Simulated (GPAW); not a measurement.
Records of electronic-structure calculations.

## Quasiparticle gap of MoS2 (bilayer of trigonal-prismatic sheets, stacked parallel) in GPAW

The cell holds 6 atoms: 2 Mo and 4 S. Its edges and angles: a = 3.117 Å, b = 3.117 Å, c = 20.300 Å, α = 90.0°, β = 90.0°, γ = 120.0°. It derives from MoS2. Vacuum lies along c.

- method: DFT, LDA, plane waves, PAW (and 1 further level or step)
- program: GPAW 26.7.0
- settings of one run: cutoff 550 eV, GPAW PAW setups 1.2.1 data release, 9×9×1 k-mesh
- cost: 5 runs, 8.4 min in all on 8 MPI ranks of Arm Neoverse V1, shared host (the runs of this entry)
- notes: Values taken over the cell’s volume include its vacuum. The start is a generated structure, not a measured one. Limits: no spin-orbit coupling. Only 2 of the mesh’s irreducible points were corrected, so a valley elsewhere could overtake. Bands and cutoff are finite, so the gap is not at the basis limit. The miss can reach some tenths of an eV and take either sign; the mesh is an error of its own.
- LDA gap: 1.30 eV, indirect
- G0W0 gap on the mesh: 2.29 eV
- G0W0 gap over the zone (rigid shift): 2.23 eV
- GW settings: 9×9×1 mesh, 129 bands, screening to 48 eV, full frequency, Hilbert transform
- known limits: not at the basis limit; no spin-orbit coupling

G0W0 moves the gap on the mesh from 1.35 eV to 2.29 eV (+0.93 eV), with Z of 0.75 and 0.75 at the edges. The mesh misses the band edges by 0.06 eV in all; a rigid shift gives 2.23 eV for the zone.

[Runs of the session that timed out or met a known fault of the program may be left out.]

[Hosts, paths, dates, database ids (printed as entryN), source tags and the programs' standing remarks are cut or masked in the printed files.]
